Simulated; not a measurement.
# TiC/MgO/Ag: the effect of an inserted layer, part 3 of 6

The clean TiC/MgO/Ag junction against two with a changed interface. The lower electrode is TiC rock salt(001), the upper one Ag fcc(001); the barrier is MgO rock salt(001) (non-polar). In the first transport cell, after relaxation, the nearest pair of electrode and barrier is C–Mg at 2.27 Å, along the normal, at the lower face and Ag–O at 2.64 Å, along the normal, at the upper one. Added layers are forced onto the same net, whatever their own spacing. All share a net of side 3.005 Å, which strains the lower electrode by -1.8 %, the upper one by +2.4 % and the barrier by +0.0 %, against typed lattice constants near PBE's. The first steps treat the bulk electrodes alone.

PBE DFT, plane waves, PAW files (the session's first sound run).

So far. Step 4 (Relaxation, 20 atoms): The largest force component on a free atom ends at 0.013 eV/Å. The work functions of the outer faces are 4.41 and 4.23 eV.

## Step 5: T(E) of the junction, inserted clean, atomic planes in the barrier 4

This step: PBE DFT, plane waves, PAW files; ballistic transmission by layer matching between semi-infinite leads.

System of this step: TiC/MgO/Ag. The cell holds 40 atoms: 12 C, 12 Ti, 4 O, 4 Mg and 8 Ag. Cell: a = 3.005 Å, b = 3.005 Å, c = 63.286 Å, α = 90.0°, β = 90.0°, γ = 90.0°. Regions: left electrode, 24 atoms (12 C and 12 Ti); barrier, 8 atoms (4 O and 4 Mg); right electrode, 8 atoms (8 Ag). Vacuum lies along c.

The relaxed core is set between ideal electrode layers (this cell holds 4 atomic planes between the electrodes; where that differs from the relaxed slab, whole periods were copied in or cut out without a new relaxation), which the solver continues as semi-infinite leads. A wide energy window on a coarse mesh (12×12) shows where the Fermi level lies against the barrier's bands; the projected density of states shows how far the metals' states reach in.

input.yaml reads:

```yaml
crystal:
  lattice:
    - [3.005, 0.0, 0.0]
    - [0.0, 3.005, 0.0]
    - [0.0, 0.0, 63.2855774279]
  atoms:
    - { symbol: C, position: [0.5, 0.5, 0.11060972] }
    - { symbol: Ti, position: [0.0, 0.0, 0.11060972] }
    - { symbol: C, position: [0.0, 0.0, 0.1451642207] }
    - { symbol: Ti, position: [0.5, 0.5, 0.1451642207] }
    - { symbol: C, position: [0.5, 0.5, 0.1797187214] }
    - { symbol: Ti, position: [0.0, 0.0, 0.1797187214] }
    - { symbol: C, position: [0.0, 0.0, 0.2142732221] }
    - { symbol: Ti, position: [0.5, 0.5, 0.2142732221] }
    - { symbol: C, position: [0.5, 0.5, 0.2488277228] }
    - { symbol: Ti, position: [0.0, 0.0, 0.2488277228] }
    - { symbol: C, position: [0.0, 0.0, 0.2833822234] }
    - { symbol: Ti, position: [0.5, 0.5, 0.2833822234] }
    - { symbol: C, position: [0.5, 0.5, 0.3179367241] }
    - { symbol: Ti, position: [0.0, 0.0, 0.3179367241] }
    - { symbol: C, position: [0.0, 0.0, 0.3524912248] }
    - { symbol: Ti, position: [0.5, 0.5, 0.3524912248] }
    - { symbol: C, position: [0.5, 0.5, 0.3870457255] }
    - { symbol: Ti, position: [0.0, 0.0, 0.3870457255] }
    - { symbol: C, position: [0.0, 0.0, 0.4216002262] }
    - { symbol: Ti, position: [0.5, 0.5, 0.4216002262] }
    - { symbol: C, position: [0.5, 0.5, 0.4561547269] }
    - { symbol: Ti, position: [0.0, 0.0, 0.4561547269] }
    - { symbol: C, position: [0.0, 0.0, 0.4908222088] }
    - { symbol: Ti, position: [0.5, 0.5, 0.4904336818] }
    - { symbol: O, position: [0.5, 0.5, 0.5267942679] }
    - { symbol: Mg, position: [0.0, 0.0, 0.5267044361] }
    - { symbol: O, position: [0.0, 0.0, 0.5604510689] }
    - { symbol: Mg, position: [0.5, 0.5, 0.5604469604] }
    - { symbol: O, position: [0.5, 0.5, 0.5941274274] }
    - { symbol: Mg, position: [0.0, 0.0, 0.5940514247] }
    - { symbol: O, position: [0.0, 0.0, 0.6277245069] }
    - { symbol: Mg, position: [0.5, 0.5, 0.6279429151] }
    - { symbol: Ag, position: [0.0, 0.0, 0.6694312693] }
    - { symbol: Ag, position: [0.5, 0.5, 0.7003047112] }
    - { symbol: Ag, position: [0.0, 0.0, 0.7318189727] }
    - { symbol: Ag, position: [0.5, 0.5, 0.7633332341] }
    - { symbol: Ag, position: [0.0, 0.0, 0.7948474956] }
    - { symbol: Ag, position: [0.5, 0.5, 0.8263617571] }
    - { symbol: Ag, position: [0.0, 0.0, 0.8578760185] }
    - { symbol: Ag, position: [0.5, 0.5, 0.88939028] }
kpoints:
  mp_grid: { grid: [10, 10, 1] }
scf:
  occupations: { method: fermi_dirac, width: 0.1 }
  max_iter: 150
hamiltonian:
  xc: pbe
output:
  transmission:
    kmesh: [12, 12]
    e_range: [-3, 3]
    de: 0.1
    leads: [[10, 12], [36, 37]]
  dos: { projected: true, e_range: [-6, 5], de: 0.05 }
  write_potential: true
  write_density: true
  volumetric_format: npy
```

Command:

```sh
> dft run input.yaml --threads 4 --pin off --max-ram 12288MiB --backend cpu --events-out ev --progress --plain --runs-dir out
```

Numbers of over 12 decimals in the logs are rounded to 6 here.

What it wrote:

```text
[...]
Crystal: 40 atoms, lattice volume = 571.470 Å³
Basis set: ecut = 420 eV, 10947 PW (Γ)
Bands: 245, of which v1, the nominal top of the filled ones, is band 204 counted from 1 (203 counted from 0)
Symmetry: 8 space group operations
[...]
k-points: 21 of 100
[...]
SCF iter   1: F=—  HF=-103725.351585 eV  |F-HF|=—  |Δ(HF+E_count)|=         —  Δρ=4.43e-3  dr2=2.10e1  ethr=1.77e-3  ⟨swp⟩=6.6  Hψ=18936  notcnv=0  defer=52
[...]
SCF iter  10: F=-103725.266338 eV  HF=-103725.266338 eV  |F-HF|=2.45e-8  |Δ(HF+E_count)|=   4.60e-9  Δρ=6.94e-7  dr2=2.56e-8  ethr=2.45e-11  ⟨swp⟩=11.7  Hψ=14406  notcnv=0
SCF 1 converged in 10 iterations: F = -103725.266338 eV  dr2 = 2.56e-8
[...]
transmission: 142 of 1400 steps passed
transmission: 280 of 1400 steps passed
[...]
transmission: 1400 of 1400 steps passed
WARN: The output density's exchange-correlation potential varies sharply where the density is thin. Do not read a vacuum level from v_tot or v_xc, or from such a field of the output density. On a cell that repeats whose density bears no net charge and no dipole along the vacuum's axis use v_es (v_loc + v_h of the components); under efield.dipole_correction with no amplitude use v_es + v_field, which holds any externa [...]
SCF converged after 10 iterations
Free energy (F): -103725.266338 eV
[...]
Internal energy: -103725.047238 eV  (E = F + TS)
E sigma→0 (E₀):  -103725.156788 eV
Entropy (-TS):   -0.219100 eV (-5.478 meV/atom)
Fermi energy:    10.935958 eV
[...]
--- Band table (eV; the first three rows and the last of 21) ---
  k-point 0: bands = [... 200 lower, 10.9406, 10.9545, 10.9652, 11.0314, 11.0314, 11.0549, 11.0549, 11.1873, ... 37 higher]
  k-point 1: bands = [... 200 lower, 10.7081, 10.8582, 10.9183, 10.9820, 11.1504, 11.2559, 11.2796, 11.2942, ... 37 higher]
  k-point 2: bands = [... 200 lower, 9.8988, 9.9452, 10.0343, 10.1202, 10.1473, 10.5863, 11.9858, 12.0821, ... 37 higher]
  k-point 20: bands = [... 200 lower, 10.6880, 11.0576, 11.1083, 11.1083, 11.5981, 11.5981, 12.1426, 12.1426, ... 37 higher]
--- Transmission ---
  basis      : 81 plane waves across, 50 finite elements along
  points     : 28, standing for a mesh of 12 x 12
  energies   : 61 from -3.000000 to 3.000000 eV about the Fermi level, 0.100000 eV apart; the leads are filled to 0.000000 eV, and channels, transmission and decay are at 0.000000 eV
  crystal 0  : C1Ti1, at the sites [10, 12], period 2.1868 Å, over 24.05 Å; its Hamiltonian steps by up to 2.7 meV
    offset         : up to 0.0000 Å between an atom of the period and one for which it stands
    channels       : 3.888889e-1 a spin
    conductance    : none, the energies end too early or step too widely for 300 K: set another output.transmission.e_range or a lower de, or, where they end at an eighth of basis.ecutwfc, a higher one
    slowest decay  : 0.0226 /Å at (0.1667, 0.1667)
  crystal 1  : Ag1, at the sites [36, 37], period 1.9944 Å, over 13.96 Å; its Hamiltonian steps by up to 5.4 meV
[...]
channels       : 1.006944e0 a spin
[...]
slowest decay  : 0.2006 /Å at (0.5000, 0.0000)
  junction   : crystal 0 to crystal 1, 18.33 to 48.61 Å
    transmission   : 7.148327e-4 a spin
[...]
```

Run time: 5.2 min. Hardware: 4 threads of Arm Neoverse V1, shared host; peak memory 4.9 GiB; 20 min of CPU time.

This step gave:

```yaml
free_energy: -103725.2663 eV
fermi_energy: 10.94 eV
level_to_which_the_leads_are_filled: 0 eV from the Fermi level
transmission_at_the_fermi_level_a_spin_zone_mean: 7.15e-4
channels_of_the_lower_lead: 0.3889
channels_of_the_upper_lead: 1.007
potential_step_in_the_lower_lead: 2.7 meV
potential_step_in_the_upper_lead: 5.4 meV
```

One spin. The transmission, zone mean by energy, zero at the Fermi level:

| energy (eV) | transmission, zone mean |
| --- | --- |
| -3.00 | 0.172 |
| -2.90 | 0.189 |
| -2.70 | 0.0871 |
| -2.40 | 0.00371 |
| -2.10 | 0.00169 |
| -1.90 | 0.00139 |
| -1.60 | 0.00117 |
| -1.30 | 0.00103 |
| -1.00 | 7.9e-4 |
| -0.70 | 7.2e-4 |
| -0.40 | 7.0e-4 |
| -0.10 | 7.1e-4 |
| 0.00 | 7.1e-4 |
| 0.10 | 7.1e-4 |
| 0.40 | 3.2e-4 |
| 0.70 | 5.0e-4 |
| 1.00 | 9.6e-4 |
| 1.30 | 6.0e-4 |
| 1.60 | 0.00148 |
| 1.90 | 0.00587 |
| 2.10 | 0.00197 |
| 2.40 | 0.00723 |
| 2.70 | 0.00195 |
| 3.00 | 0.00175 |

One spin. The open channels, zone mean by energy, zero at the Fermi level:

| energy (eV) | lower lead | upper lead |
| --- | --- | --- |
| -3.00 | 1.52 | 2.39 |
| -2.80 | 1.52 | 1.01 |
| -2.60 | 1.92 | 0.535 |
| -2.40 | 2.03 | 0.535 |
| -2.20 | 1.90 | 0.562 |
| -2.00 | 1.73 | 0.646 |
| -1.80 | 1.65 | 0.701 |
| -1.60 | 1.33 | 0.757 |
| -1.30 | 1.11 | 0.757 |
| -1.10 | 0.944 | 0.757 |
| -0.90 | 0.778 | 0.812 |
| -0.70 | 0.667 | 0.896 |
| -0.50 | 0.556 | 0.896 |
| -0.30 | 0.25 | 0.951 |
| -0.10 | 0.264 | 0.951 |
| 0.00 | 0.389 | 1.01 |
| 0.10 | 0.472 | 1.01 |
| 0.30 | 0.486 | 0.951 |
| 0.50 | 0.486 | 1.01 |
| 0.70 | 0.729 | 1.01 |
| 0.90 | 0.799 | 1.09 |
| 1.10 | 0.771 | 1.03 |
| 1.30 | 1.10 | 0.979 |
| 1.60 | 0.993 | 0.993 |
| 1.80 | 1.34 | 1.05 |
| 2.00 | 1.21 | 0.965 |
| 2.20 | 1.40 | 1.02 |
| 2.40 | 1.79 | 0.958 |
| 2.60 | 1.62 | 0.986 |
| 2.80 | 1.76 | 0.847 |
| 3.00 | 2.13 | 0.708 |

Transmission over k1 and k2. At 0.0000 eV from the Fermi level; zeros and values more than six decades under the largest are shown at that floor.

log10 of the mean of each cell; the least values stand at a floor. Values, 12 rows by 12 columns:
```
-7.5 -7.5 -5.5 -7.5 -7.5 -7.5 -7.5 -7.5 -7.5 -7.5 -5.5 -7.5
-7.5 -5.5 -7.5 -4.9 -7.5 -7.5 -7.5 -7.5 -7.5 -4.9 -7.5 -5.5
-7.5 -7.5 -4.9 -7.5 -7.5 -7.5 -7.5 -7.5 -7.5 -7.5 -4.9 -7.5
-7.5 -7.5 -7.5 -7.5 -7.5 -7.5 -7.5 -7.5 -7.5 -7.5 -7.5 -7.5
-7.5 -7.5 -7.5 -7.5 -7.5 -2.3 -1.9 -2.3 -7.5 -7.5 -7.5 -7.5
-7.5 -7.5 -7.5 -7.5 -7.5 -1.9 -1.5 -1.9 -7.5 -7.5 -7.5 -7.5
-7.5 -7.5 -7.5 -7.5 -7.5 -2.3 -1.9 -2.3 -7.5 -7.5 -7.5 -7.5
-7.5 -7.5 -7.5 -7.5 -7.5 -7.5 -7.5 -7.5 -7.5 -7.5 -7.5 -7.5
-7.5 -7.5 -4.9 -7.5 -7.5 -7.5 -7.5 -7.5 -7.5 -7.5 -4.9 -7.5
-7.5 -5.5 -7.5 -4.9 -7.5 -7.5 -7.5 -7.5 -7.5 -4.9 -7.5 -5.5
-7.5 -7.5 -5.5 -7.5 -7.5 -7.5 -7.5 -7.5 -7.5 -7.5 -5.5 -7.5
-7.5 -7.5 -7.5 -7.5 -7.5 -7.5 -7.5 -7.5 -7.5 -7.5 -7.5 -7.5
```
Columns: k1 (b1) from -0.5 to 0.417; rows upwards: k2 (b2) from -0.5 to 0.417.

Open channels of the lower lead over k1 and k2. At 0.0000 eV from the Fermi level.

Ten even steps from '_' (0.00) to '@' (6.00):
```
__....______________....
__......__________......
____....__________....__
________________________
__________--++--________
__________++@@++________
__________--++--________
________________________
____....__________....__
__......__________......
__....______________....
--______________________
```
Columns: k1 (b1) from -0.5 to 0.417; rows upwards: k2 (b2) from -0.5 to 0.417.

Open channels of the upper lead over k1 and k2. At 0.0000 eV from the Fermi level.

Values, 12 rows by 12 columns:
```
0.00 1.00 1.00 1.00 1.00 1.00 1.00 1.00 1.00 1.00 1.00 1.00
0.00 1.00 1.00 1.00 1.00 1.00 1.00 1.00 1.00 1.00 1.00 1.00
2.00 1.00 1.00 1.00 1.00 1.00 1.00 1.00 1.00 1.00 1.00 1.00
2.00 1.00 1.00 1.00 1.00 1.00 1.00 1.00 1.00 1.00 1.00 1.00
2.00 1.00 1.00 1.00 1.00 1.00 1.00 1.00 1.00 1.00 1.00 1.00
0.00 1.00 1.00 1.00 1.00 1.00 1.00 1.00 1.00 1.00 1.00 1.00
2.00 1.00 1.00 1.00 1.00 1.00 1.00 1.00 1.00 1.00 1.00 1.00
2.00 1.00 1.00 1.00 1.00 1.00 1.00 1.00 1.00 1.00 1.00 1.00
2.00 1.00 1.00 1.00 1.00 1.00 1.00 1.00 1.00 1.00 1.00 1.00
0.00 1.00 1.00 1.00 1.00 1.00 1.00 1.00 1.00 1.00 1.00 1.00
0.00 1.00 1.00 1.00 1.00 1.00 1.00 1.00 1.00 1.00 1.00 1.00
0.00 0.00 0.00 2.00 2.00 2.00 0.00 2.00 2.00 2.00 0.00 0.00
```
Columns: k1 (b1) from -0.5 to 0.417; rows upwards: k2 (b2) from -0.5 to 0.417.

Projected DOS an atom over height of the atomic layer and energy from the Fermi level. Layers: TiC TiC TiC TiC TiC TiC TiC TiC TiC TiC TiC TiC MgO MgO MgO MgO Ag Ag Ag Ag Ag Ag Ag Ag; projections on atoms miss part of the total, and the computed bands can run out at the top of the range; a column is the mean of 2 neighbouring layers, the last of those left over.

Values in states/eV, 22 rows by 12 columns, each cell a mean:
```
0.86 0.80 0.81 0.81 0.80 0.94 0.03 0.03 0.06 0.09 0.11 0.12
0.87 0.61 0.61 0.61 0.60 0.70 0.02 0.04 0.13 0.12 0.13 0.17
0.59 0.48 0.48 0.48 0.47 0.46 0.01 0.03 0.11 0.13 0.14 0.13
0.46 0.38 0.37 0.37 0.37 0.38 0.01 0.03 0.14 0.16 0.16 0.17
0.31 0.28 0.29 0.29 0.28 0.25 0.01 0.03 0.19 0.17 0.18 0.24
0.21 0.21 0.20 0.20 0.21 0.18 0.01 0.03 0.15 0.11 0.10 0.19
0.13 0.11 0.13 0.14 0.12 0.12 0.01 0.03 0.25 0.22 0.21 0.29
0.15 0.13 0.13 0.13 0.13 0.13 0.01 0.02 0.20 0.19 0.19 0.22
0.36 0.25 0.25 0.25 0.26 0.30 0.02 0.02 0.22 0.23 0.23 0.24
0.49 0.34 0.32 0.31 0.34 0.47 0.03 0.02 0.21 0.23 0.22 0.24
0.72 0.44 0.44 0.45 0.45 0.63 0.05 0.02 0.19 0.21 0.21 0.22
0.96 0.64 0.64 0.65 0.65 0.90 0.08 0.03 0.26 0.27 0.27 0.28
1.29 1.09 1.09 1.08 1.10 1.26 0.16 0.15 0.21 0.23 0.23 0.18
1.04 1.29 1.21 1.21 1.27 1.02 0.60 1.09 1.20 0.75 0.73 0.64
0.62 1.03 1.12 1.12 1.01 0.66 1.16 1.09 3.25 3.79 3.86 3.96
0.46 0.39 0.39 0.38 0.41 0.51 1.15 0.94 3.36 3.13 3.01 4.26
0.58 0.59 0.56 0.57 0.59 0.52 0.69 0.67 3.29 3.35 3.44 3.58
0.40 0.57 0.53 0.53 0.54 0.42 0.56 0.58 3.76 3.36 3.39 3.66
0.25 0.40 0.44 0.43 0.40 0.38 0.55 0.49 3.24 3.31 3.27 2.89
0.13 0.21 0.21 0.22 0.21 0.20 0.26 0.33 2.79 2.44 2.39 2.96
0.05 0.14 0.13 0.13 0.14 0.11 0.59 0.60 3.33 3.27 3.31 2.85
0.01 0.02 0.04 0.04 0.03 0.08 1.04 1.01 1.61 2.38 2.39 1.11
```
Columns: height of the atomic layer (Å) from 8.09 to 55.3 (not evenly spaced); rows upwards: energy from the Fermi level (eV) from -6 to 2.65.

At the Fermi level the transmission is 7.1e-4, as a zone mean for one spin on this coarse mesh. At the Fermi level the layers of this cell's barrier hold from 0.0013 to 0.058 states an eV and atom. In the worse lead the potential repeats within 5.4 meV, which the program lets pass.

## Step 6: Conductance on a fine mesh, inserted clean, atomic planes in the barrier 4

The conductance needs T(E) within ten thermal energies of the Fermi level, on steps under 1.5 kT, and a finer mesh (28×28), since the current can rest on few wavevectors.

Changes to input.yaml since step 5:

```diff
@@ -55,9 +55,5 @@
   transmission:
-    kmesh: [12, 12]
-    e_range: [-3, 3]
-    de: 0.1
+    kmesh: [28, 28]
+    e_range: [-0.26, 0.27]
+    de: 0.0375
     leads: [[10, 12], [36, 37]]
-  dos: { projected: true, e_range: [-6, 5], de: 0.05 }
-  write_potential: true
-  write_density: true
-  volumetric_format: npy
```

What it wrote:

```text
[...]
Crystal: 40 atoms, lattice volume = 571.470 Å³
Basis set: ecut = 420 eV, 10947 PW (Γ)
Bands: 245, of which v1, the nominal top of the filled ones, is band 204 counted from 1 (203 counted from 0)
Symmetry: 8 space group operations
[...]
k-points: 21 of 100
[...]
SCF iter   1: F=—  HF=-103725.351585 eV  |F-HF|=—  |Δ(HF+E_count)|=         —  Δρ=4.43e-3  dr2=2.10e1  ethr=1.77e-3  ⟨swp⟩=6.6  Hψ=18936  notcnv=0  defer=52
[...]
SCF iter  10: F=-103725.266338 eV  HF=-103725.266338 eV  |F-HF|=2.45e-8  |Δ(HF+E_count)|=   4.60e-9  Δρ=6.94e-7  dr2=2.56e-8  ethr=2.45e-11  ⟨swp⟩=11.7  Hψ=14406  notcnv=0
SCF 1 converged in 10 iterations: F = -103725.266338 eV  dr2 = 2.56e-8
[...]
transmission: 540 of 5400 steps passed
transmission: 1080 of 5400 steps passed
[...]
transmission: 5400 of 5400 steps passed
SCF converged after 10 iterations
Free energy (F): -103725.266338 eV
[...]
Internal energy: -103725.047238 eV  (E = F + TS)
E sigma→0 (E₀):  -103725.156788 eV
Entropy (-TS):   -0.219100 eV (-5.478 meV/atom)
Fermi energy:    10.935958 eV
[...]
--- Band table (eV; the first three rows and the last of 21) ---
  k-point 0: bands = [... 200 lower, 10.9406, 10.9545, 10.9652, 11.0314, 11.0314, 11.0549, 11.0549, 11.1873, ... 37 higher]
  k-point 1: bands = [... 200 lower, 10.7081, 10.8582, 10.9183, 10.9820, 11.1504, 11.2559, 11.2796, 11.2942, ... 37 higher]
  k-point 2: bands = [... 200 lower, 9.8988, 9.9452, 10.0343, 10.1202, 10.1473, 10.5863, 11.9858, 12.0821, ... 37 higher]
  k-point 20: bands = [... 200 lower, 10.6880, 11.0576, 11.1083, 11.1083, 11.5981, 11.5981, 12.1426, 12.1426, ... 37 higher]
--- Transmission ---
  basis      : 81 plane waves across, 45 finite elements along
  points     : 120, standing for a mesh of 28 x 28
  filling    : by the input's occupations and mesh, since the crystals that have channels conduct as metals do. If one of these is a semiconductor, that mesh has misplaced its level
[...]
filled         : 3.3 meV over the level at which it is neutral
    channels       : 3.673469e-1 a spin
    conductance    : 3.1606e14 S/m² at 300 K; may be off by some 0.0 % by where its bands' edges are placed, 10.6 % from the k-mesh, 0.3 % from the distance to neutral
    slowest decay  : 0.0495 /Å at (0.5000, 0.4286)
[...]
filled         : 33.5 meV under the level at which it is neutral
    channels       : 9.961735e-1 a spin
[...]
slowest decay  : 0.1141 /Å at (0.4286, 0.4286)
  junction   : crystal 0 to crystal 1, 18.33 to 48.61 Å
    transmission   : 6.802003e-4 a spin
    conductance    : 5.7630e11 S/m² at 300 K (5.4717e11 on every other point, 5.8827e11 on every other energy)
    error estimate : 2.1 % from the energy spacing and 0.0 % from band edges of the leads and from resonances (wavevectors taken as independent; lower de), 11.8 % from the k-mesh, 0.8 % from the steps of its leads' Hamiltonians or their offsets (lay more layers), 0.1 % from the distance to neutral
    resistance     : 1.7330e0 Ω µm² beyond half of each lead's own
```

It took 4.7 min on 4 threads; peak memory 4.1 GiB; 18 min of CPU time.

This step gave:

```
transmission at the Fermi level (a spin, zone mean) : 6.80e-4
channels of the lower lead                          : 0.3673
channels of the upper lead                          : 0.9962
ballistic conductance of the lower lead             : 3.16e14 S/m²
ballistic conductance of the upper lead             : 8.48e14 S/m²
junction conductance                                : 5.76e11 S/m²
error estimates by source, in the log's order       : 2.1, 0, 11.8, 0.8, 0.1 %
resistance-area product beyond the leads            : 1.733 Ω um²
```

One spin. Table of transmission, zone mean by energy, zero at the Fermi level:

| energy (eV) | transmission, zone mean |
| --- | --- |
| -0.260 | 7.0e-4 |
| -0.223 | 6.8e-4 |
| -0.185 | 6.7e-4 |
| -0.147 | 6.6e-4 |
| -0.110 | 6.6e-4 |
| -0.072 | 6.7e-4 |
| -0.035 | 6.4e-4 |
| 0.003 | 6.8e-4 |
| 0.040 | 6.9e-4 |
| 0.077 | 6.8e-4 |
| 0.115 | 5.7e-4 |
| 0.152 | 5.6e-4 |
| 0.190 | 5.7e-4 |
| 0.228 | 5.7e-4 |
| 0.265 | 5.7e-4 |

One spin. Open channels, zone mean against energy, zero at the Fermi level:

| energy (eV) | lower lead | upper lead |
| --- | --- | --- |
| -0.260 | 0.372 | 0.955 |
| -0.223 | 0.372 | 0.950 |
| -0.185 | 0.332 | 0.950 |
| -0.147 | 0.311 | 0.955 |
| -0.110 | 0.314 | 0.955 |
| -0.072 | 0.332 | 0.976 |
| -0.035 | 0.362 | 0.976 |
| 0.003 | 0.367 | 0.996 |
| 0.040 | 0.393 | 0.996 |
| 0.077 | 0.393 | 0.986 |
| 0.115 | 0.388 | 0.996 |
| 0.152 | 0.406 | 0.996 |
| 0.190 | 0.411 | 0.981 |
| 0.228 | 0.416 | 0.981 |
| 0.265 | 0.441 | 0.991 |

Transmission over k1 and k2. At 0.0025 eV from the Fermi level; zeros and values more than six decades under the largest are shown at that floor.

log10 of the mean of each cell; the least values stand at a floor. Values, 12 rows by 16 columns:
```
-7.5 -7.1 -6.2 -6.7 -7.5 -7.5 -7.5 -7.5 -7.5 -7.5 -7.5 -7.5 -7.5 -6.3 -6.4 -7.5
-7.5 -6.1 -6.0 -5.6 -5.8 -7.5 -7.5 -7.5 -7.5 -7.5 -7.5 -7.5 -5.5 -5.8 -6.0 -6.4
-7.5 -6.9 -5.6 -5.5 -5.5 -6.2 -7.5 -7.5 -7.5 -7.5 -7.5 -5.6 -5.7 -5.4 -6.0 -7.5
-7.5 -7.5 -7.5 -5.7 -6.0 -6.3 -7.5 -7.5 -7.5 -7.5 -7.0 -6.1 -5.7 -6.3 -7.5 -7.5
-7.5 -7.5 -7.5 -7.5 -7.5 -7.5 -2.9 -2.3 -2.2 -2.5 -3.4 -7.5 -7.5 -7.5 -7.5 -7.5
-7.5 -7.5 -7.5 -7.5 -7.5 -7.5 -2.3 -1.7 -1.6 -1.9 -2.8 -7.5 -7.5 -7.5 -7.5 -7.5
-7.5 -7.5 -7.5 -7.5 -7.5 -7.5 -2.4 -1.9 -1.7 -2.1 -2.9 -7.5 -7.5 -7.5 -7.5 -7.5
-7.5 -7.5 -7.5 -7.5 -6.7 -7.1 -3.5 -2.9 -2.8 -3.1 -4.1 -6.5 -7.5 -7.5 -7.5 -7.5
-7.5 -7.5 -6.3 -5.4 -6.0 -6.2 -7.5 -7.5 -7.5 -7.5 -7.0 -6.0 -5.6 -5.6 -7.5 -7.5
-7.5 -6.2 -5.6 -5.8 -5.4 -6.3 -7.5 -7.5 -7.5 -7.5 -7.5 -5.7 -5.4 -5.7 -5.7 -6.9
-7.5 -6.3 -6.1 -5.7 -7.5 -7.5 -7.5 -7.5 -7.5 -7.5 -7.5 -7.5 -6.1 -5.8 -6.3 -6.5
-7.5 -7.5 -6.8 -7.5 -7.5 -7.5 -7.5 -7.5 -7.5 -7.5 -7.5 -7.5 -7.5 -7.1 -7.0 -7.5
```
Columns: k1 (b1) from -0.5 to 0.464; rows upwards: k2 (b2) from -0.5 to 0.464.

G = 5.8e11 S/m² (1/G = 1.74 Ω µm²). The largest error estimate is 12 %, from the mesh across the current. In the worse lead the potential repeats within 5.4 meV, which the program lets pass. By hand, Landauer's formula with T at one energy: G = (e²/h) ΣT / A = 3.874e-5 S × 0.00136 / 9.030 Å² = 5.8e11 S/m², with T summed over both spins. The printed value averages T over the Fermi window and is 0.99 times this.

(Continued in part 4 of 6.)

[Logs are printed without paths, hosts, clocks, repeated set-up lines and the standing remarks that a program may print on its own settings, such as how far it seeks lower states.]

[Hosts, paths, dates, database ids (printed as entryN), source tags and the programs' standing remarks are cut or masked in the printed files.]
